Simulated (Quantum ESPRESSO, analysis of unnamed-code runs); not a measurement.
## BP (F-43m):V_B-H3 (0), modes by finite differences (Quantum ESPRESSO)

Aim: the highest vibrational modes at V_B-H3 in BP (F-43m), charge 0, from forces under small displacements. Model: a cell of 54 host atoms with 1 B taken out and 3 H put in.

Program: Quantum ESPRESSO 7.5. Level of theory: Quantum ESPRESSO plane-wave DFT, LDA, GBRV 1.5 LDA potentials; relaxation and finite-displacement force constants of a defect supercell. Results are calculated unless marked as measured.

## 1. The structure

The cell holds 56 atoms: 26 B, 27 P and 3 H. Its edges and angles: a = 9.532 Å, b = 9.532 Å, c = 9.532 Å, α = 60.0°, β = 60.0°, γ = 60.0°. It derives from BP. Nearest the centre at fractional (0.333, 0.667, 0.667): H55 at 0.50 Å, H54 at 0.52 Å, H56 at 0.55 Å, P18 at 1.93 Å, P30 at 1.95 Å, P34 at 1.96 Å, P35 at 1.96 Å, B17 at 3.15 Å.

The host's cell was relaxed beforehand at this level; the supercell's shortest repeat is 9.5 Å, and it is sampled at the zone centre.

## 2. Relaxation

Harmonic modes want a structure without forces; the start is slightly displaced and has no symmetry.

Contents of pw.in:

```
&CONTROL
  calculation = 'relax'
  prefix = 'pwscf'
  outdir = './tmp'
  pseudo_dir = './pseudo'
  tprnfor = .true.
  disk_io = 'low'
  nstep = 90
  forc_conv_thr = 0.00047
  etot_conv_thr = 0.0001
/
&SYSTEM
  ibrav = 0
  nat = 56
  ntyp = 3
  ecutwfc = 45
  ecutrho = 360
  nbnd = 116
  occupations = 'smearing'
  smearing = 'fd'
  degauss = 0.00073499
  nosym = .true.
/
&ELECTRONS
  conv_thr = 6d-08
  electron_maxstep = 100
  mixing_beta = 0.5
/
&IONS
  ion_dynamics = 'bfgs'
/
ATOMIC_SPECIES
B     10.8100 b_lda_v1.4.uspp.F.UPF
P     30.9738 p_lda_v1.5.uspp.F.UPF
H      1.0080 h_lda_v1.4.uspp.F.UPF
CELL_PARAMETERS angstrom
   0.0000000000    6.7401121041    6.7401121041
   6.7401121041    0.0000000000    6.7401121041
   6.7401121041    6.7401121041    0.0000000000
ATOMIC_POSITIONS crystal
B      0.0000260131   -0.0006361021    0.0006388398
P      0.0827149547    0.0817448201    0.0829398502
B      0.0008766899   -0.0019720868    0.3354392687
P      0.0849659515    0.0824949608    0.4161241833
B     -0.0011852185    0.0011201191    0.6657811451
P      0.0805546702    0.0850935807    0.7497871375
B     -0.0013687273    0.3306033119   -0.0015011161
P      0.0824864361    0.4181172579    0.0813595509
B     -0.0031829312    0.3309152604    0.3361002530
P      0.0840048737    0.4162472935    0.4158871884
B      0.0000821909    0.3310734656    0.6655212444
P      0.0845152883    0.4136875576    0.7511790561
B      0.0003708890    0.6649969852    0.0015973050
P      0.0836515193    0.7498237593    0.0832609834
B      0.0029599131    0.6667307910    0.3305428690
P      0.0861439855    0.7474549681    0.4157685555
B      0.0037879340    0.6645751281    0.6673306242
P      0.0853924549    0.7492242909    0.7481067130
B      0.3342292848   -0.0010439845    0.0006238533
P      0.4167730589    0.0817232667    0.0864283476
B      0.3327333680    0.0008831989    0.3329022158
P      0.4171247788    0.0824385905    0.4149193291
B      0.3321348336   -0.0017469879    0.6704138377
P      0.4160536865    0.0795122186    0.7520526523
B      0.3351391986    0.3343249326   -0.0020223756
P      0.4151253052    0.4173877690    0.0841464871
B      0.3348307489    0.3308833558    0.3352265054
P      0.4172625384    0.4158020224    0.4168554756
B      0.3323003709    0.3343406550    0.6652202925
P      0.4191845745    0.4156021957    0.7500772888
B      0.3337257472    0.6655178792    0.0010950563
P      0.4161390676    0.7518259061    0.0838489158
B      0.3332769943    0.6629659373    0.3341612026
P      0.4175912705    0.7470726232    0.4150644549
P      0.4180564588    0.7467592227    0.7536058739
B      0.6681381120   -0.0003742529   -0.0010143224
P      0.7507488066    0.0841478456    0.0821262325
B      0.6648498221    0.0016406279    0.3328497506
P      0.7490765001    0.0848351005    0.4152434297
B      0.6689174851   -0.0018218658    0.6665791655
P      0.7491109814    0.0839583879    0.7495736955
B      0.6680344243    0.3327730693   -0.0038856849
P      0.7513676469    0.4114131131    0.0838497987
B      0.6657506087    0.3359830221    0.3323677526
P      0.7495341649    0.4199124601    0.4137123028
B      0.6646843981    0.3347060061    0.6685024876
P      0.7503152411    0.4187963109    0.7475145747
B      0.6663310696    0.6652367966    0.0002216737
P      0.7506736727    0.7521239128    0.0798161060
B      0.6679277738    0.6654352132    0.3342218676
P      0.7497857831    0.7489674326    0.4161538513
B      0.6659065002    0.6667593627    0.6665916835
P      0.7524767240    0.7512043518    0.7457276547
H      0.2659323322    0.6899183816    0.6868218008
H      0.3523670868    0.6022678515    0.6892970079
H      0.3553445352    0.6911910311    0.5958353471
K_POINTS gamma
```

On the command line:

```
$ OMP_NUM_THREADS=1 mpirun -n 4 pw.x -in pw.in > pw.out
```

The log of the run:

```text
[shortened: banners, details of potentials and solvers, and blank lines are left out]
     gamma-point specific algorithms are used
     bravais-lattice index     =            0
     lattice parameter (alat)  =      18.0128  a.u.
     unit-cell volume          =    4132.6436 (a.u.)^3
     number of atoms/cell      =           56
     number of atomic types    =            3
     number of electrons       =       216.00
     number of Kohn-Sham states=          116
     kinetic-energy cutoff     =      45.0000  Ry
     charge density cutoff     =     360.0000  Ry
     scf convergence threshold =      6.0E-08
     mixing beta               =       0.5000
     number of iterations used =            8  plain     mixing
     energy convergence thresh.=      1.0E-04
     force convergence thresh. =      4.7E-04
     Exchange-correlation=  SLA  PZ   NOGX NOGC
                           (   1   1   0   0   0   0   0)
     nstep                     =           90
     crystal axes: (cart. coord. in units of alat)
               a(1) = (   0.000000   0.707107   0.707107 )
               a(2) = (   0.707107   0.000000   0.707107 )
               a(3) = (   0.707107   0.707107   0.000000 )
     PseudoPot. # 1 for B  read from file:
     b_lda_v1.4.uspp.F.UPF
     Pseudo is Ultrasoft + core correction, Zval =  3.0
     PseudoPot. # 2 for P  read from file:
     p_lda_v1.5.uspp.F.UPF
     Pseudo is Ultrasoft + core correction, Zval =  5.0
[...]
PseudoPot. # 3 for H  read from file:
     h_lda_v1.4.uspp.F.UPF
     Pseudo is Ultrasoft, Zval =  1.0
     atomic species   valence    mass     pseudopotential
     B                 3.00    10.81000     B ( 1.00)
     P                 5.00    30.97380     P ( 1.00)
     H                 1.00     1.00800     H ( 1.00)
     No symmetry found
     site n.     atom                  positions (alat units)
         1        B      tau(   1) = (   0.0000019   0.0004701  -0.0004314  )
         2        P      tau(   2) = (   0.1164496   0.1171356   0.1162906  )
         3        B      tau(   3) = (   0.2357969   0.2378113  -0.0007746  )
         4        P      tau(   4) = (   0.3525770   0.3543242   0.1184127  )
[...]
number of k points=     1  Fermi-Dirac smearing, width (Ry)=  0.0007
                       cart. coord. in units 2pi/alat
        k(    1) = (   0.0000000   0.0000000   0.0000000), wk =   2.0000000
     Dense  grid:   238377 G-vectors     FFT dimensions: ( 120, 120, 120)
     Smooth grid:    84308 G-vectors     FFT dimensions: (  80,  80,  80)
     starting charge     215.9899, renormalised to     216.0000
     Self-consistent Calculation
     iteration #  1     ecut=    45.00 Ry     beta= 0.50
     total energy              =    -589.03311425 Ry
     estimated scf accuracy    <       5.00472163 Ry
     iteration #  2     ecut=    45.00 Ry     beta= 0.50
     total energy              =    -589.48925554 Ry
     estimated scf accuracy    <       0.45484669 Ry
     iteration #  3     ecut=    45.00 Ry     beta= 0.50
     total energy              =    -589.54235102 Ry
     estimated scf accuracy    <       0.29501465 Ry
[...]
c_bands:  1 eigenvalues not converged
[...]
estimated scf accuracy    <       0.00000088 Ry
[... 173 further cycles ...]
     iteration #  6     ecut=    45.00 Ry     beta= 0.50
     total energy              =    -589.87278248 Ry
     estimated scf accuracy    <          4.0E-09 Ry
     iteration #  7     ecut=    45.00 Ry     beta= 0.50
     total energy              =    -589.87278248 Ry
     estimated scf accuracy    <          6.1E-10 Ry
     iteration #  8     ecut=    45.00 Ry     beta= 0.50
     End of self-consistent calculation
          k = 0.0000 0.0000 0.0000 ( 10498 PWs)   bands (ev):
    -6.3553  -4.5779  -4.5404  -4.5400  -4.4376  -4.3253  -4.3250  -4.2997
    -4.1649  -3.7407  -3.7333  -3.7329  -3.6806  -3.6801  -3.4362  -1.9677
    -1.9674  -1.8728  -1.7857  -1.7846  -1.7267  -1.7179  -1.7173  -1.7044
    -1.7039  -1.6990  -1.2113   1.1695   1.2186   1.2191   1.2196   1.4938
[...]
the Fermi energy is    10.1429 ev
!    total energy              =    -589.87278244 Ry
     estimated scf accuracy    <          1.0E-10 Ry
     smearing contrib. (-TS)   =       0.00000000 Ry
     internal energy E=F+TS    =    -589.87278244 Ry
     The total energy is F=E-TS. E is the sum of the following terms:
     one-electron contribution =     182.37798947 Ry
     hartree contribution      =      37.00233582 Ry
     xc contribution           =    -243.78073486 Ry
     ewald contribution        =    -565.47237286 Ry
     convergence has been achieved in   8 iterations
     Forces acting on atoms (cartesian axes, Ry/au):
     atom    1 type  1   force =    -0.00018734    0.00015819   -0.00011821
     atom    2 type  2   force =    -0.00006919   -0.00001200    0.00024603
     atom    3 type  1   force =    -0.00011475    0.00047691    0.00000370
     atom    4 type  2   force =     0.00010177   -0.00004282    0.00010691
[...]
Total force =     0.002335     Total SCF correction =     0.000025
     Energy error            =      1.6E-05 Ry
     Gradient error          =      5.2E-04 Ry/Bohr
     number of scf cycles    =  21
     number of bfgs steps    =  20
     energy             old  =    -589.8727660419 Ry
     energy             new  =    -589.8727824402 Ry
     CASE: energy            _new < energy            _old
     new trust radius        =       0.0030627660 bohr
     new conv_thr            =       0.0000000006 Ry
ATOMIC_POSITIONS (crystal)
B               -0.0019519380       -0.0010495665       -0.0010743008
P                0.0812858703        0.0821539197        0.0823439789
B               -0.0010151085       -0.0011485251        0.3318759298
P                0.0824000808        0.0812034747        0.4154291939
[...]
Self-consistent Calculation
     iteration #  1     ecut=    45.00 Ry     beta= 0.50
     total energy              =    -589.87278976 Ry
     estimated scf accuracy    <       0.00000401 Ry
     iteration #  2     ecut=    45.00 Ry     beta= 0.50
     total energy              =    -589.87279019 Ry
     estimated scf accuracy    <       0.00000085 Ry
     iteration #  3     ecut=    45.00 Ry     beta= 0.50
     total energy              =    -589.87279035 Ry
     estimated scf accuracy    <       0.00000025 Ry
[...]
estimated scf accuracy    <       0.00000002 Ry
     iteration #  5     ecut=    45.00 Ry     beta= 0.50
     total energy              =    -589.87279042 Ry
     estimated scf accuracy    <          7.5E-09 Ry
     iteration #  6     ecut=    45.00 Ry     beta= 0.50
     total energy              =    -589.87279042 Ry
     estimated scf accuracy    <          1.7E-09 Ry
     iteration #  7     ecut=    45.00 Ry     beta= 0.50
     End of self-consistent calculation
          k = 0.0000 0.0000 0.0000 ( 10498 PWs)   bands (ev):
    -6.3553  -4.5778  -4.5407  -4.5405  -4.4370  -4.3256  -4.3252  -4.2995
    -4.1647  -3.7403  -3.7332  -3.7326  -3.6809  -3.6804  -3.4359  -1.9679
    -1.9676  -1.8726  -1.7858  -1.7847  -1.7271  -1.7174  -1.7168  -1.7046
    -1.7042  -1.6983  -1.2119   1.1721   1.2180   1.2185   1.2189   1.4943
[...]
the Fermi energy is    10.1423 ev
!    total energy              =    -589.87279042 Ry
     estimated scf accuracy    <          4.7E-10 Ry
     smearing contrib. (-TS)   =       0.00000000 Ry
     internal energy E=F+TS    =    -589.87279042 Ry
     The total energy is F=E-TS. E is the sum of the following terms:
     one-electron contribution =     182.38014379 Ry
     hartree contribution      =      37.00118331 Ry
     xc contribution           =    -243.78070234 Ry
     ewald contribution        =    -565.47341519 Ry
     convergence has been achieved in   7 iterations
     Forces acting on atoms (cartesian axes, Ry/au):
     atom    1 type  1   force =    -0.00011065    0.00012970   -0.00007663
     atom    2 type  2   force =    -0.00003563    0.00006358    0.00018060
     atom    3 type  1   force =    -0.00006599    0.00038220    0.00009185
     atom    4 type  2   force =     0.00007798   -0.00013011    0.00008806
[...]
Total force =     0.001751     Total SCF correction =     0.000054
     Energy error            =      8.0E-06 Ry
     Gradient error          =      4.1E-04 Ry/Bohr
     bfgs converged in  22 scf cycles and  21 bfgs steps
     (criteria: energy <  1.0E-04 Ry, force <  4.7E-04 Ry/Bohr)
     End of BFGS Geometry Optimization
     Final energy             =    -589.8727904208 Ry
Begin final coordinates
ATOMIC_POSITIONS (crystal)
B               -0.0019519380       -0.0010495665       -0.0010743008
P                0.0812858703        0.0821539197        0.0823439789
B               -0.0010151085       -0.0011485251        0.3318759298
P                0.0824000808        0.0812034747        0.4154291939
[...]
End final coordinates
   JOB DONE.
```

Wall time 11 min (4 MPI ranks of Arm Neoverse N1, shared host); peak memory 1.5 GiB.

Relaxation path:

| step | energy less that of the first step (eV) |
| --- | --- |
| 0 | 0.0000 |
| 1 | -2.3713 |
| 2 | -3.2848 |
| 3 | -3.6101 |
| 4 | -3.6742 |
| 5 | -3.6944 |
| 6 | -3.7145 |
| 7 | -3.7368 |
| 8 | -3.7594 |
| 9 | -3.7880 |
| 10 | -3.8107 |
| 11 | -3.8268 |
| 12 | -3.8386 |
| 13 | -3.8467 |
| 14 | -3.8543 |
| 15 | -3.8617 |
| 16 | -3.8680 |
| 17 | -3.8700 |
| 18 | -3.8709 |
| 19 | -3.8712 |
| 20 | -3.8714 |
| 21 | -3.8716 |

The atoms that moved most (Å):

| atom | dx | dy | dz | length |
| --- | --- | --- | --- | --- |
| P35 | 0.333 | 0.307 | 0.352 | 0.574 |
| H55 | -0.041 | 0.433 | -0.046 | 0.438 |
| H54 | 0.431 | -0.025 | -0.017 | 0.432 |
| H56 | -0.037 | 0.015 | 0.411 | 0.413 |
| P18 | 0.152 | -0.110 | -0.112 | 0.219 |
| P34 | -0.084 | -0.098 | 0.151 | 0.198 |
| P30 | -0.101 | 0.119 | -0.122 | 0.198 |
| B25 | -0.014 | 0.026 | -0.073 | 0.079 |

From the first step to the last the energy fell by 3.872 eV, and the largest move was 0.57 Å (P35).

## 3. Displaced atoms

Forces at +u and −u give one row of force constants by a central difference; the threshold is tighter, since small differences of forces are read.

6 atoms, those nearest to the centre (P18, P30, P34, H54, H55 and H56) are moved by ±0.015 Å along x, y and z, one at a time: 36 runs. The first:

Contents of pw.in:

```
&CONTROL
  calculation = 'scf'
  prefix = 'pwscf'
  outdir = './tmp'
  pseudo_dir = './pseudo'
  tprnfor = .true.
  disk_io = 'low'
/
&SYSTEM
  ibrav = 0
  nat = 56
  ntyp = 3
  ecutwfc = 45
  ecutrho = 360
  nbnd = 116
  occupations = 'smearing'
  smearing = 'fd'
  degauss = 0.00073499
  nosym = .true.
/
&ELECTRONS
  conv_thr = 1d-09
  electron_maxstep = 100
  mixing_beta = 0.5
  startingpot = 'file'
  startingwfc = 'file'
/
ATOMIC_SPECIES
B     10.8100 b_lda_v1.4.uspp.F.UPF
P     30.9738 p_lda_v1.5.uspp.F.UPF
H      1.0080 h_lda_v1.4.uspp.F.UPF
CELL_PARAMETERS angstrom
   0.0000000000    6.7401121041    6.7401121041
   6.7401121041    0.0000000000    6.7401121041
   6.7401121041    6.7401121041    0.0000000000
ATOMIC_POSITIONS crystal
B     -0.0019519380   -0.0010495665   -0.0010743008
P      0.0812858703    0.0821539197    0.0823439789
[... 15 atom lines left out ...]
P      0.0565124607    0.7615241412    0.7606506256
[... 11 atom lines left out ...]
P      0.4265103853    0.3901926702    0.7604602616
[... 3 atom lines left out ...]
P      0.4277695892    0.7592999979    0.3903915166
[... 19 atom lines left out ...]
H      0.2308710916    0.7224899226    0.7181240266
H      0.3841895376    0.5636765852    0.7217635106
H      0.3897256125    0.7178427307    0.5636469514
K_POINTS gamma
```

The log of the run:

```text
[shortened: banners, details of potentials and solvers, and blank lines are left out]
[banner, memory and clock lines left out]
     gamma-point specific algorithms are used
     bravais-lattice index     =            0
     lattice parameter (alat)  =      18.0128  a.u.
     unit-cell volume          =    4132.6436 (a.u.)^3
     number of atoms/cell      =           56
     number of atomic types    =            3
     number of electrons       =       216.00
     number of Kohn-Sham states=          116
     kinetic-energy cutoff     =      45.0000  Ry
     charge density cutoff     =     360.0000  Ry
     scf convergence threshold =      1.0E-09
     mixing beta               =       0.5000
     number of iterations used =            8  plain     mixing
     Exchange-correlation=  SLA  PZ   NOGX NOGC
                           (   1   1   0   0   0   0   0)
     crystal axes: (cart. coord. in units of alat)
               a(1) = (   0.000000   0.707107   0.707107 )
[...]
The initial density is read from file :
     ./tmp/pwscf.save/charge-density
     Self-consistent Calculation
     iteration #  1     ecut=    45.00 Ry     beta= 0.50
     total energy              =    -589.87065394 Ry
     estimated scf accuracy    <       0.00573245 Ry
     iteration #  2     ecut=    45.00 Ry     beta= 0.50
[...]
total energy              =    -589.87257855 Ry
     estimated scf accuracy    <          2.8E-09 Ry
     iteration # 10     ecut=    45.00 Ry     beta= 0.50
[...]
k = 0.0000 0.0000 0.0000 ( 10498 PWs)   bands (ev):
    -6.3560  -4.5791  -4.5461  -4.5402  -4.4375  -4.3274  -4.3260  -4.2956
[...]
the Fermi energy is    10.1379 ev
!    total energy              =    -589.87257855 Ry
     estimated scf accuracy    <          4.5E-10 Ry
[...]
convergence has been achieved in  10 iterations
     Forces acting on atoms (cartesian axes, Ry/au):
     atom    1 type  1   force =    -0.00015371    0.00005533   -0.00015083
[...]
Total force =     0.017787     Total SCF correction =     0.000048
```

Elapsed: 31 s, on 4 MPI ranks; peak memory 1.2 GiB.

Force on H55 when it is itself moved (eV/Å):

| move | Fx | Fy | Fz |
| --- | --- | --- | --- |
| −x | 0.1724 | -0.0980 | 0.1399 |
| +x | -0.1638 | 0.1032 | -0.1299 |
| −y | -0.0976 | 0.1019 | -0.0972 |
| +y | 0.1035 | -0.0902 | 0.1006 |
| −z | 0.1409 | -0.0962 | 0.1644 |
| +z | -0.1288 | 0.1018 | -0.1588 |

The 36 runs took 18 min together.

## 4. The modes

The force constants among the moved atoms are symmetrised, corrected on the diagonal by the sum over all atoms, weighted by the masses and diagonalised.

Frequencies (cm⁻¹): 325, 326, 355, 386, 387, 398, 455, 460, 460, 610, 618, 621, 818, 820, 831, 2588, 2593, 2670.

The highest, neighbours within 1.3 cm⁻¹ together:

| mode (cm⁻¹) | modes | mostly on | share |
| --- | --- | --- | --- |
| 2670 | 1 | 3 H atoms | 0.98 |
| 2593 | 1 | 3 H atoms | 0.97 |
| 2588 | 1 | 2 H atoms | 0.96 |
| 831 | 1 | 3 H atoms | 0.92 |
| 820 | 1 | 3 H atoms | 0.97 |
| 818 | 1 | 3 H atoms | 0.97 |
| 621 | 1 | 2 H atoms | 0.73 |
| 618 | 1 | 3 H atoms | 0.74 |

## 5. Outcome

- atoms displaced: 6
- highest modes: 2670, 2593, 2588, 831 cm⁻¹
- highest mode lies on: 3 H atoms, share 0.98

In words: The highest mode lies at 2670 cm⁻¹, with a share of 0.98 on 3 H atoms. In the relaxed cell the nearest neighbours of H55 are P30 at 1.38 Å, H54 at 1.49 Å and H56 at 1.49 Å. The host's spectrum isn't part of this session; modes inside it are discrete here only because the other atoms are held. The runs told in this session's steps took 29 min of wall time together, on 4 MPI ranks. Limits: harmonic modes at zero temperature, one cell at the zone centre, and LDA's own bond lengths, which move frequencies by a few per cent; hydrogen in a bridge or a short hydrogen bond is strongly anharmonic, and modes on the outer displaced atoms depend on the cut.

[Logs are printed without paths, hosts, clocks, repeated set-up lines and the standing remarks that a program may print on its own settings, such as how far it seeks lower states.]

[Hosts, paths, dates, database ids (printed as entryN), source tags and the programs' standing remarks are cut or masked in the printed files.]
